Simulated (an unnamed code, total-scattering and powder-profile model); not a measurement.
## Li2ScBr4: G(r) from the structure

Space group R-3m (no. 166), a = 4.0426 Å, c = 43.8907 Å.

| site | atom | x | y | z |
| --- | --- | --- | --- | --- |
| 6c | Br | 0 | 0 | 0.8707 |
| 6c | Br | 2/3 | 1/3 | 0.7020 |
| 3a | Sc | 0 | 0 | 0 |
| 6c | Li | 0 | 0 | 0.8107 |

A made-up structure: cell and coordinates come from a PBE relaxation of a made-up starting structure.

Simulated PDF in the usual small-box form: Gaussian pair peaks weighted by bi bj/⟨b⟩² (atomic numbers for X-rays), the baseline −4πρ₀r, resolution damping and a Fourier cut at Qmax. Settings: X-ray weights (bi = Z), Uiso Br 0.0096, Sc 0.0115, Li 0.019 Å², Qmax 30 Å⁻¹, Qdamp 0.04 Å⁻¹, Qbroad 0 Å⁻¹, δ₂ 2 Å², r up to 10.0 Å.

Predict G(r) up to 10 Å.

| maximum (Å) | G (Å⁻²) | heaviest pairs near it |
| --- | --- | --- |
| 2.80 | 1.4 | Br–Sc 2.803 Å, 1.5 per Br on average |
| 4.02 | 6.4 | Br–Br 4.023 to 4.043 Å, 7.5 per Br on average |

Weights bi bj/⟨b⟩² an atom pair: Br–Br 2.15, Br–Sc 1.29, Br–Li 0.18, Sc–Sc 0.77, Sc–Li 0.11, Li–Li 0.02.

Further pairs under 3.3 Å, not among the heaviest above: Br–Li 2.422 Å, 1.5 per Br; Br–Li 2.631 Å, 0.5 per Br; Li–Li 3.064 Å, 3 per Li.

Maxima of clear prominence from the shortest distance on, r in Å (G in Å⁻²): 2.80 (1.4), 4.02 (6.4), 4.78 (1.4), 5.65 (-0.2), 6.29 (0.8), 6.98 (5.0), 7.48 (0.9), 8.07 (-0.2), 9.00 (0.6), 9.48 (2.0).

r in Å, G in Å⁻²: 0.90 -0.4, 1.05 -0.4, 1.20 -0.5, 1.35 -0.6, 1.50 -0.6, 1.65 -0.7, 1.80 -0.8, 1.95 -0.8, 2.10 -0.9, 2.25 -0.8, 2.40 -0.6, 2.55 -0.4, 2.70 0.8, 2.85 1.2, 3.00 -0.5, 3.15 -1.3, 3.30 -1.4, 3.45 -1.4, 3.60 -1.4, 3.75 -0.1, 3.90 4.0, 4.05 6.3, 4.20 1.8, 4.35 -1.3, 4.50 -1.3, 4.65 0.4, 4.80 1.4, 4.95 0.1, 5.10 -1.4, 5.25 -1.9, 5.40 -1.7, 5.55 -0.6, 5.70 -0.3, 5.85 -1.5, 6.00 -1.8, 6.15 -0.3, 6.30 0.8, 6.45 -0.5, 6.60 -1.8, 6.75 -0.4, 6.90 4.0, 7.05 4.0, 7.20 0.1, 7.35 0.1, 7.50 0.9, 7.65 0.1, 7.80 -0.8, 7.95 -0.7, 8.10 -0.3, 8.25 -1.5, 8.40 -1.6, 8.55 -0.2, 8.70 0.0, 8.85 0.0, 9.00 0.6, 9.15 -0.1, 9.30 0.5, 9.45 1.9, 9.60 1.3, 9.75 -0.1, 9.90 -1.0

Partial contributions at the maxima (each with its share of the baseline):

| r (Å) | Br-Br | Br-Sc | Br-Li | Sc-Sc | Sc-Li | Li-Li |
| --- | --- | --- | --- | --- | --- | --- |
| 2.80 | -0.8 | 2.2 | 0.0 | 0.0 | 0.0 | 0.0 |
| 4.00 | 6.4 | -0.4 | -0.1 | 0.4 | 0.0 | 0.0 |
| 4.80 | 0.7 | 0.5 | 0.3 | 0.0 | 0.0 | 0.0 |
| 5.65 | 0.1 | -0.1 | -0.1 | 0.0 | 0.0 | 0.0 |
| 6.30 | -0.3 | 1.1 | 0.1 | 0.0 | 0.0 | 0.0 |
| 7.00 | 3.7 | 1.1 | -0.1 | 0.2 | 0.0 | 0.0 |
| 7.50 | 1.5 | -0.6 | 0.1 | 0.0 | 0.0 | 0.0 |
| 8.05 | 0.3 | -0.7 | 0.0 | 0.2 | 0.0 | 0.0 |
| 9.00 | 0.0 | 0.7 | 0.0 | -0.1 | 0.1 | 0.0 |
| 9.50 | 2.1 | 0.0 | -0.1 | -0.1 | 0.0 | 0.0 |

Measured cost: 31 s on 4 threads of Intel Xeon 6975P-C (Granite Rapids), shared host (unnamed code, cell relaxation, PBE, Li2ScBr4, 7 atoms, k-mesh 7×7×7, cutoff 420 eV).

[A formula made up here can match a known compound.]
